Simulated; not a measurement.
# Simulated STM of Pt(210), part 2 of 3

Aim: Tersoff-Hamann images and vacuum spectra of Pt(210).

Plane-wave DFT, LDA, built-in PAW (the session's first sound run).

So far, work function, upper face (eV): step 2 (relaxation) 5.62.

### Step 3. Images and spectra

This step: plane-wave DFT, LDA, built-in PAW; Tersoff-Hamann images.

In the Tersoff-Hamann model the current follows the density of the states between the Fermi level and the bias, at the tip's place. That density is a faint tail, so the mesh is dense, empty bands are added and converged tightly, and narrow windows give the spectrum.

Contents of input.yaml:

```yaml
crystal:
  lattice:
    - [3.92, 0.0, 0.0]
    - [-1.96, 4.38269324, 0.0]
    - [0.0, 0.0, 25.7653864718]
  atoms:
    - { symbol: Pt, position: [0.1, 0.2, 0.3298999613] }
    - { symbol: Pt, position: [0.8, 0.6, 0.363919969] }
    - { symbol: Pt, position: [0.5, 0.0, 0.3979399768] }
    - { symbol: Pt, position: [0.2025233847, 0.4047620183, 0.4300043002] }
    - { symbol: Pt, position: [0.9064672025, 0.8131619366, 0.4643723681] }
    - { symbol: Pt, position: [0.6092679169, 0.2186550892, 0.4982589461] }
    - { symbol: Pt, position: [0.306131649, 0.6118426061, 0.5307311492] }
    - { symbol: Pt, position: [0.0083789104, 0.0171025323, 0.5623116479] }
    - { symbol: Pt, position: [0.7214681052, 0.4432208804, 0.6016745211] }
    - { symbol: Pt, position: [0.4157625548, 0.8315971817, 0.6325442827] }
    - { symbol: Pt, position: [0.1095217182, 0.219611033, 0.6572444907] }
kpoints:
  mp_grid: { grid: [16, 14, 1] }
hamiltonian:
  xc: lda
scf:
  occupations: { method: fermi_dirac, width: 0.05 }
  convergence: { dr2_threshold: 1.0e-09 }
  n_extra_bands: 23
efield:
  axis: 3
  dipole_correction: true
  ramp_position: 0.97
  ramp_width: 0.06
output:
  band_densities:
    - { e_range: [-0.3, 0] }
    - { e_range: [-1.0, 0] }
    - { e_range: [-2.0, 0] }
    - { e_range: [0, 0.3] }
    - { e_range: [0, 1.0] }
    - { e_range: [0, 2.0] }
    - { e_range: [-2.0, -1.8] }
    - { e_range: [-1.8, -1.6] }
    - { e_range: [-1.6, -1.4] }
    - { e_range: [-1.4, -1.2] }
    - { e_range: [-1.2, -1.0] }
    - { e_range: [-1.0, -0.8] }
    - { e_range: [-0.8, -0.6] }
    - { e_range: [-0.6, -0.4] }
    - { e_range: [-0.4, -0.2] }
    - { e_range: [-0.2, 0.0] }
    - { e_range: [0.0, 0.2] }
    - { e_range: [0.2, 0.4] }
    - { e_range: [0.4, 0.6] }
    - { e_range: [0.6, 0.8] }
    - { e_range: [0.8, 1.0] }
    - { e_range: [1.0, 1.2] }
    - { e_range: [1.2, 1.4] }
    - { e_range: [1.4, 1.6] }
    - { e_range: [1.6, 1.8] }
    - { e_range: [1.8, 2.0] }
  band_residual_tolerance: 0.0001
  dos: { projected: true, e_range: [-5, 4] }
  write_potential: true
  write_density: true
  volumetric_format: npy
```

Command:

```
$ dft run input.yaml --threads 4 --pin off --max-ram 6144MiB --backend cpu --events-out ev --progress --plain --runs-dir out
```

Numbers of over 12 decimals in the logs are rounded to 6 here.

What it wrote:

```text
[...]
Crystal: 11 atoms, lattice volume = 442.653 Å³
Basis set: ecut = 420 eV, 8619 PW (Γ)
Bands: 122, of which v1, the nominal top of the filled ones, is band 99 counted from 1 (98 counted from 0)
Symmetry: 1 space group operations
[...]
k-points: 114 of 224 (time reversal used)
[...]
SCF iter   1: F=—  HF=-134689.313672 eV  |F-HF|=—  |Δ(HF+E_count)|=         —  Δρ=1.11e-2  dr2=4.09e0  ethr=1.77e-3  p=-0.019 e·Å  D=-7.80e-3 V/Å  ΔV_dip=0.20 eV  dr2_dipole=2.88e-1  V_vac-E_F(+/−)=5.32/5.12 eV  ⟨swp⟩=7.9  Hψ=60686  notcnv=0  defer=630
[...]
SCF iter  14: F=-134689.205773 eV  HF=-134689.205773 eV  |F-HF|=1.46e-10  |Δ(HF+E_count)|=  9.02e-10  Δρ=1.75e-7  dr2=2.62e-10  ethr=1.00e-12  p=-0.009 e·Å  D=-3.86e-3 V/Å  ΔV_dip=0.10 eV  dr2_dipole=1.47e-11  V_vac-E_F(+/−)=5.61/5.51 eV  ⟨swp⟩=19.0  Hψ=55043  notcnv=0
SCF 1 converged in 14 iterations: F = -134689.205773 eV  dr2 = 2.62e-10
[...]
SCF converged after 14 iterations
Free energy (F): -134689.205773 eV
[...]
Internal energy: -134689.032428 eV  (E = F + TS)
E sigma→0 (E₀):  -134689.119100 eV
Entropy (-TS):   -0.173345 eV (-15.759 meV/atom)
Fermi energy:    5.121002 eV
Dipole field:    D = -0.003859 V/Å  (p = -0.009440 e·Å, saw-weighted, corrected)
Work function:   Φ+ = 5.6066 eV   Φ− = 5.5072 eV
[...]
--- Band table (eV; the first three rows and the last of 114) ---
  k-point 0: bands = [... 95 lower, 4.9902, 5.0526, 5.0562, 5.1147, 5.2968, 5.3673, 5.5461, 5.7023, ... 19 higher]
  k-point 1: bands = [... 95 lower, 4.9025, 4.9434, 5.0197, 5.2553, 5.3218, 5.3731, 5.4917, 5.7218, ... 19 higher]
  k-point 2: bands = [... 95 lower, 4.7852, 4.8454, 4.9473, 5.2577, 5.3813, 5.3879, 5.4899, 5.7301, ... 19 higher]
  k-point 113: bands = [... 95 lower, 4.6908, 4.9332, 4.9996, 5.1090, 5.1239, 5.2785, 5.5087, 5.6139, ... 19 higher]
--- Band densities, each state counted as filled ---
  window                                       electrons  max residual (eV)  cut levels
  e_range: [-0.3, 0]                            6.383929             4.1e-6           0
  e_range: [-1, 0]                             18.642857             4.1e-6           0
  e_range: [-2, 0]                             34.776786             4.1e-6           0
  e_range: [0, 0.3]                             4.901786             1.8e-5           0
  e_range: [0, 1]                               8.839286             4.9e-5           0
  e_range: [0, 2]                              12.026786             4.9e-5           0
  e_range: [-2, -1.8]                           3.035714             2.6e-6           0
  e_range: [-1.8, -1.6]                         3.473214             2.6e-6           0
  e_range: [-1.6, -1.4]                         2.758929             2.6e-6           0
  e_range: [-1.4, -1.2]                         3.589286             2.5e-6           0
  e_range: [-1.2, -1]                           3.276786             2.5e-6           0
  e_range: [-1, -0.8]                           3.401786             2.5e-6           0
  e_range: [-0.8, -0.6]                         3.535714             2.5e-6           0
  e_range: [-0.6, -0.4]                         3.696429             2.6e-6           0
  e_range: [-0.4, -0.2]                         3.294643             2.6e-6           0
  e_range: [-0.2, 0]                            4.714286             4.1e-6           0
  e_range: [0, 0.2]                             3.419643             1.8e-5           0
  e_range: [0.2, 0.4]                           2.687500             2.7e-5           0
  e_range: [0.4, 0.6]                           1.205357             4.9e-5           0
  e_range: [0.6, 0.8]                           0.901786             4.8e-5           0
  e_range: [0.8, 1]                             0.625000             3.9e-5           0
  e_range: [1, 1.2]                             0.571429             4.8e-5           0
  e_range: [1.2, 1.4]                           0.633929             3.3e-5           0
  e_range: [1.4, 1.6]                           0.607143             3.0e-5           0
  e_range: [1.6, 1.8]                           0.696429             3.0e-5           0
  e_range: [1.8, 2]                             0.678571             2.7e-5           0
```

Wall time 3 min (4 threads of Intel Xeon Platinum 8488C (Sapphire Rapids), shared host); peak memory 5.8 GiB.

Reading the cycles: dr2 is the Hartree energy of the density residual (eV), the measure of convergence; HF is the Harris–Foulkes estimate of the energy, which meets the free energy F at convergence.

This step gave:

* energy at zero smearing: -134689.1191 eV
* work function, upper face: 5.607 eV
* work function, lower face: 5.507 eV
* dipole along the normal: -0.009440 e·Å
* decay constant at -0.3 V: 1.355 Å⁻¹
* decay constant at -1 V: 1.375 Å⁻¹
* decay constant at -2 V: 1.397 Å⁻¹
* decay constant at +0.3 V: 1.251 Å⁻¹
* decay constant at +1 V: 1.223 Å⁻¹
* decay constant at +2 V: 1.123 Å⁻¹
* step between the vacuum levels: 0.09943 eV

Tip height over the top atom over a1 and a2. Constant current at the density 5.137e-07 e/Å^3, sample bias +0.3 V.

Ten even steps from '_' (4.89 Å) to '@' (5.12 Å):
```
++++========--------::::::::::::::------==========++++
--------::::::::::..............::::::::::------------
::..........................................::::::::::
______________________________________________________
____________..................________________________
____..........::::::::::..........____________________
....::::::--------------::::::......________________..
::------================------::::..................::
====++++++**********++++++====----::::::::::::::::----
++****##############****++++====----------------====++
####%%%%%%%%%%%%%%######****++++==============++++****
%%%%@@@@@@@@@@@@%%%%%%##****++++++======++++++****####
@@@@@@@@@@@@@@@@@@%%%%####****++++++++++++****####%%%%
@@@@@@@@@@@@@@@@%%%%####****++++++++++++****####%%%%@@
@@@@@@@@@@@@@@%%%%####****++++++++++++******####%%%%@@
%%%%%%%%%%%%%%####****++++++++==++++++++****####%%%%%%
############******++++==============++++++****########
**********++++++====----------------====++++++********
```
Columns: a1 from 0 to 0.963; rows upwards: a2 from 0 to 0.944.

Tip height over the top atom over a1 and a2. Constant current at the density 1.686e-06 e/Å^3, sample bias +1 V.

Ten even steps from '0' (4.90 Å) to '9' (5.10 Å):
```
444444333322222223334444444
333322222111111122222333333
111111111100011111111111111
000000000000000000000000000
000000000110000000000000000
000111111111111100000000000
111222223322222111000000001
233344444444333222111111122
445555565555444333222222333
566677777666555443333334455
778888888777665554444455666
889999998887766555555566778
999999999887766665566677888
999999998887766666666778889
999999988777666555666778889
888888877666555555566677888
777777666555444444555667777
666665554443333334445556666
```
Columns: a1 from 0 to 0.963; rows upwards: a2 from 0 to 0.944.

Tip height over the top atom over a1 and a2. Constant current at the density 4.791e-04 e/Å^3, sample bias +2 V.

Ten even steps from '0' (2.67 Å) to '9' (3.25 Å):
```
555555444333333334444555555
444333333222222233333344444
222222222222222222222222222
111111122222222111111111111
001111222222222111100000000
011222233333222211000000000
122333444444333221100000011
334455555555443322111111122
555666666666554433222222334
667778887776665444333344456
788888888887766554444455667
899999999887766555555566778
999999999887766555556677889
999999998887766555566778889
999999988877665555666778899
999988887766555555566778888
888877776655544445556677788
777666655544444444555666677
```
Columns: a1 from 0 to 0.963; rows upwards: a2 from 0 to 0.944.

Tip height over the top atom over a1 and a2. Constant current at the density 1.340e-04 e/Å^3, sample bias -1 V.

Values in Å, 12 rows by 16 columns, each cell a mean:
```
3.05 3.04 3.02 2.99 2.96 2.93 2.91 2.90 2.91 2.92 2.95 2.98 3.01 3.03 3.05 3.06
2.94 2.93 2.91 2.90 2.89 2.88 2.87 2.87 2.88 2.88 2.89 2.91 2.92 2.93 2.94 2.94
2.79 2.80 2.81 2.83 2.84 2.85 2.85 2.84 2.83 2.82 2.81 2.79 2.78 2.78 2.78 2.78
2.73 2.76 2.80 2.83 2.85 2.86 2.85 2.84 2.81 2.78 2.74 2.71 2.68 2.66 2.67 2.69
2.78 2.83 2.87 2.90 2.92 2.92 2.90 2.87 2.83 2.78 2.72 2.66 2.63 2.63 2.66 2.71
2.89 2.94 2.97 2.99 3.00 2.99 2.97 2.93 2.88 2.82 2.75 2.70 2.68 2.71 2.76 2.82
3.03 3.07 3.10 3.11 3.10 3.08 3.05 3.00 2.94 2.88 2.82 2.79 2.81 2.86 2.92 2.98
3.13 3.16 3.17 3.17 3.16 3.13 3.09 3.04 2.98 2.92 2.88 2.88 2.91 2.97 3.03 3.08
3.20 3.22 3.23 3.22 3.19 3.16 3.11 3.05 3.00 2.95 2.94 2.96 3.01 3.07 3.12 3.17
3.23 3.24 3.23 3.22 3.19 3.15 3.09 3.04 2.99 2.96 2.97 3.01 3.06 3.12 3.17 3.20
3.21 3.21 3.20 3.17 3.14 3.09 3.04 2.99 2.96 2.96 2.99 3.03 3.08 3.13 3.17 3.20
3.16 3.15 3.14 3.10 3.07 3.02 2.98 2.95 2.94 2.95 2.98 3.03 3.07 3.11 3.14 3.16
```
Columns: a1 from 0 to 0.963; rows upwards: a2 from 0 to 0.944.

Density over a1 and a2. Constant height 5 Å over the top atom, sample bias +2 V.

Ten even steps from '0' (4.49 × 1e-6 e/Å³) to '9' (6.67 × 1e-6 e/Å³):
```
433333322222222222233333344
222222111111111111122222222
111111000000000000111111111
000000000000000000000000000
000000000000000000000000000
000001111111110000000000000
111112222222111110000000000
222333333333322211111111111
344445555444433322222222233
556666666665544433333333444
677788887776655544444445566
888999988877666555555566677
999999998887766655556667788
999999998877666655666677889
999999888776665555566677889
888888776665555555556667788
777766655544444444455566667
555554444333333333344445555
```
Columns: a1 from 0 to 0.963; rows upwards: a2 from 0 to 0.944.

Local density of states 4 A over the top atom against energy, zero at the Fermi level; values in e/(Å³ eV):

```tsv
energy (eV)	mean over the cell	over Pt (atom 11)
-1.90	2.2e-6	2.7e-6
-1.70	2.5e-6	3.4e-6
-1.50	3.2e-6	4.0e-6
-1.30	7.7e-6	1.0e-5
-1.10	1.0e-5	1.6e-5
-0.90	8.2e-6	1.2e-5
-0.70	7.2e-6	1.0e-5
-0.50	7.6e-6	1.3e-5
-0.30	6.8e-6	1.1e-5
-0.10	1.3e-5	2.4e-5
0.10	2.1e-5	3.5e-5
0.30	2.9e-5	4.5e-5
0.50	1.9e-5	2.8e-5
0.70	1.7e-5	2.5e-5
0.90	1.3e-5	1.9e-5
1.10	9.9e-6	1.5e-5
1.30	1.3e-5	2.0e-5
1.50	1.1e-5	1.8e-5
1.70	5.0e-5	6.5e-5
1.90	7.2e-5	9.6e-5
```

States from -2 to 0 eV. Planar mean of the window's density against height over the top atom:

```tsv
height over the top atom (Å)	planar mean of the window's density (e/Å³)
1.50	0.0144
1.75	0.00730
2.00	0.00365
2.25	0.00182
2.50	9.1e-4
2.75	4.5e-4
3.00	2.3e-4
3.25	1.1e-4
3.50	5.6e-5
3.75	2.8e-5
4.00	1.4e-5
4.25	6.8e-6
4.50	3.4e-6
4.75	1.7e-6
5.00	8.5e-7
5.25	4.2e-7
5.50	2.1e-7
5.75	1.1e-7
6.00	5.4e-8
6.25	2.7e-8
6.50	1.4e-8
6.75	6.9e-9
7.00	3.5e-9
```

Projected DOS per atom over height of the atomic layer and energy from the Fermi level. Layers: Pt Pt Pt Pt Pt Pt Pt Pt Pt Pt Pt from below.

Ten even steps from '0' (0.16 states/eV) to '9' (2.73 states/eV), each cell a mean:
```
00000000000
00000000000
00000000000
00000000000
00000000000
00000000000
00000000000
00000000000
21111111222
76566666555
85554644556
96453234457
96433344458
74433543456
65433433465
74433343455
86344343365
66444444465
56767775545
35544664546
25445445645
14443345443
```
Columns: height of the atomic layer (Å) from 8.5 to 16.9 (not evenly spaced); rows upwards: energy from the Fermi level (eV) from -4.97 to 3.92.

Band density in the ca plane at fractional y = 0.200, with atoms of Pt within 0.2 Å of it.

Values in Å⁻³, 6 rows by 16 columns, each cell a mean:
```
0.00 0.02 0.10 0.05 0.01 0.01 0.01 0.02 0.01 0.01 0.03 0.08 0.02 0.00 0.00 0.00
0.00 0.00 0.01 0.01 0.03 0.01 0.11 0.15 0.01 0.01 0.01 0.01 0.00 0.00 0.00 0.00
0.00 0.00 0.00 0.01 0.04 0.01 0.17 0.22 0.02 0.01 0.01 0.00 0.00 0.00 0.00 0.00
0.00 0.01 0.03 0.01 0.01 0.01 0.05 0.06 0.01 0.01 0.01 0.03 0.01 0.00 0.00 0.00
0.00 0.03 0.18 0.12 0.01 0.02 0.00 0.00 0.03 0.02 0.09 0.15 0.03 0.00 0.00 0.00
0.00 0.04 0.23 0.18 0.01 0.04 0.00 0.00 0.05 0.03 0.12 0.18 0.04 0.00 0.00 0.00
```
Columns run along c (16.0 Å, from fractional 0.23 to 0.85 of the cell), rows up along a (3.9 Å). Atoms in or near the plane, at fractional coordinates: Pt at (0.33, 0.10), Pt at (0.50, 0.61), Pt at (0.66, 0.11).

Band density in the ca plane at fractional y = 0.200, with atoms of Pt within 0.2 Å of it.

Ten steps, logarithmic in the rise over the least value, from '0' (0.00 × 1e-1 Å⁻³) to '9' (9.76 × 1e-1 Å⁻³), each cell a mean:
```
00124688873123432122213444214788753200000000
00013455431222211356532222211345542100000000
00011222112444213578763112332122221000000000
00001111123555414788885213443211111000000000
00001121113555313788874213333211211000000000
00012344311333212467752112221133332100000000
00123577652122222234422333213566643100000000
00135799985124543111123554225898864210000000
00135899996235654200024665326999874210000000
00135899985124553200024565326999864210000000
```
Columns run along c (16.0 Å, from fractional 0.23 to 0.85 of the cell), rows up along a (3.9 Å). Atoms in or near the plane, at fractional coordinates: Pt at (0.33, 0.10), Pt at (0.50, 0.61), Pt at (0.66, 0.11).

Band density in the ca plane at fractional y = 0.200, with atoms of Pt within 0.2 Å of it.

Values in Å⁻³, 6 rows by 16 columns, each cell a mean:
```
0.0 0.1 0.6 0.3 0.0 0.1 0.1 0.1 0.1 0.1 0.2 0.5 0.1 0.0 0.0 0.0
0.0 0.0 0.1 0.0 0.1 0.0 0.4 0.6 0.1 0.1 0.0 0.1 0.0 0.0 0.0 0.0
0.0 0.0 0.0 0.0 0.2 0.1 0.6 0.8 0.1 0.1 0.1 0.0 0.0 0.0 0.0 0.0
0.0 0.0 0.2 0.1 0.1 0.0 0.2 0.3 0.0 0.0 0.1 0.2 0.0 0.0 0.0 0.0
0.0 0.1 1.1 0.7 0.1 0.1 0.0 0.0 0.2 0.1 0.5 0.9 0.2 0.0 0.0 0.0
0.0 0.2 1.3 0.9 0.1 0.2 0.0 0.0 0.2 0.2 0.7 1.2 0.2 0.0 0.0 0.0
```
Columns run along c (16.0 Å, from fractional 0.23 to 0.85 of the cell), rows up along a (3.9 Å). Atoms in or near the plane, at fractional coordinates: Pt at (0.33, 0.10), Pt at (0.50, 0.61), Pt at (0.66, 0.11).

By hand: a state at energy E under a flat barrier decays with κ = 0.512 √(barrier in eV) Å⁻¹. For the window at +0.3 V the mean barrier is 5.61 − (+0.15) = 5.46 eV, so κ = 1.20 Å⁻¹ for states at the zone centre; the fit gives 1.25 Å⁻¹. It is larger, as for states with momentum along the surface, which decay faster.

Over the biases and setpoints the corrugation runs from 0.18 to 0.71 Å.

### Step 4. Varying the input

A run with a changed input: it repeats the earlier run that gave the images with kpoints.mp_grid.grid from [16, 14, 1] to [4, 4, 1]; its output block differs too.

input.yaml, the sections that differ from step 3:

```yaml
kpoints:
  mp_grid: { grid: [4, 4, 1] }
output:
  band_densities: [{ e_range: [-1.0, 0] }, { e_range: [0, 1.0] }]
  write_potential: true
  write_density: true
  volumetric_format: npy
# crystal, hamiltonian, scf, efield: as in step 3
```

What it wrote:

```text
[...]
Crystal: 11 atoms, lattice volume = 442.653 Å³
Basis set: ecut = 420 eV, 8619 PW (Γ)
Bands: 122, of which v1, the nominal top of the filled ones, is band 99 counted from 1 (98 counted from 0)
Symmetry: 1 space group operations
[...]
k-points: 10 of 16 (time reversal used)
[...]
SCF iter   1: F=—  HF=-134689.306558 eV  |F-HF|=—  |Δ(HF+E_count)|=         —  Δρ=1.09e-2  dr2=4.05e0  ethr=1.77e-3  p=-0.019 e·Å  D=-7.80e-3 V/Å  ΔV_dip=0.20 eV  dr2_dipole=3.35e-1  V_vac-E_F(+/−)=5.31/5.11 eV  ⟨swp⟩=7.9  Hψ=5277  notcnv=0  defer=64
[...]
SCF iter  14: F=-134689.203697 eV  HF=-134689.203697 eV  |F-HF|=2.33e-10  |Δ(HF+E_count)|=  3.49e-10  Δρ=2.35e-7  dr2=5.68e-10  ethr=1.00e-12  p=-0.010 e·Å  D=-4.10e-3 V/Å  ΔV_dip=0.11 eV  dr2_dipole=6.39e-12  V_vac-E_F(+/−)=5.59/5.49 eV  ⟨swp⟩=14.5  Hψ=4731  notcnv=0
SCF 1 converged in 14 iterations: F = -134689.203697 eV  dr2 = 5.68e-10
[...]
SCF converged after 14 iterations
Free energy (F): -134689.203697 eV
[...]
Internal energy: -134689.044051 eV  (E = F + TS)
E sigma→0 (E₀):  -134689.123874 eV
Entropy (-TS):   -0.159647 eV (-14.513 meV/atom)
Fermi energy:    5.135331 eV
Dipole field:    D = -0.004106 V/Å  (p = -0.010045 e·Å, saw-weighted, corrected)
Work function:   Φ+ = 5.5930 eV   Φ− = 5.4872 eV
[...]
--- Band table (eV; the first three rows and the last of 10) ---
  k-point 0: bands = [... 95 lower, 5.0059, 5.0613, 5.0778, 5.1314, 5.3076, 5.3824, 5.5606, 5.7191, ... 19 higher]
  k-point 1: bands = [... 95 lower, 4.7832, 4.8058, 4.9104, 5.0626, 5.3944, 5.4216, 5.5413, 5.5541, ... 19 higher]
  k-point 2: bands = [... 95 lower, 4.9682, 5.0184, 5.1046, 5.1057, 5.4082, 5.4422, 5.5167, 5.5263, ... 19 higher]
  k-point 9: bands = [... 95 lower, 4.7063, 4.9442, 5.0120, 5.1208, 5.1340, 5.2894, 5.5227, 5.6252, ... 19 higher]
--- Band densities, each state counted as filled ---
  window                                       electrons  max residual (eV)  cut levels
  e_range: [-1, 0]                             19.250000             3.7e-6           0
  e_range: [0, 1]                               8.750000             4.7e-4           0
```

The job ended after 13 s (4 threads; peak memory 1.5 GiB).

```tsv
quantity	this run	earlier run	difference
work function, upper face (eV)	5.593	5.607	-0.014
work function, lower face (eV)	5.487	5.507	-0.020
dipole along the normal (e·Å)	-0.01005	-0.009440	-6.0e-4
decay constant at -1 V (Å⁻¹)	1.376	1.375	7.2e-4
corrugation at -1 V, setpoint from 3 Å (Å)	0.6353	0.6292	0.0061
decay constant at +1 V (Å⁻¹)	1.218	1.223	-0.0045
corrugation at +1 V, setpoint from 3 Å (Å)	0.5872	0.6061	-0.019
```

What moves beyond 0.01 in its unit (for the dipole 0.5 % and 5e-5 e·Å, for corrugations under 0.1 Å a tenth of their size): dipole along the normal (-0.000605 e·Å), work function, lower face (-0.02 eV), corrugation at +1 V, setpoint from 3 Å (-0.0189 Å) and work function, upper face (-0.0137 eV).

The change shows in the results, which are not taken further.

(Part 2 of 3 ends here.)

[Logs are printed without paths, hosts, clocks, repeated set-up lines and the standing remarks that a program may print on its own settings, such as how far it seeks lower states.]

[Hosts, paths, dates, database ids (printed as entryN), source tags and the programs' standing remarks are cut or masked in the printed files.]
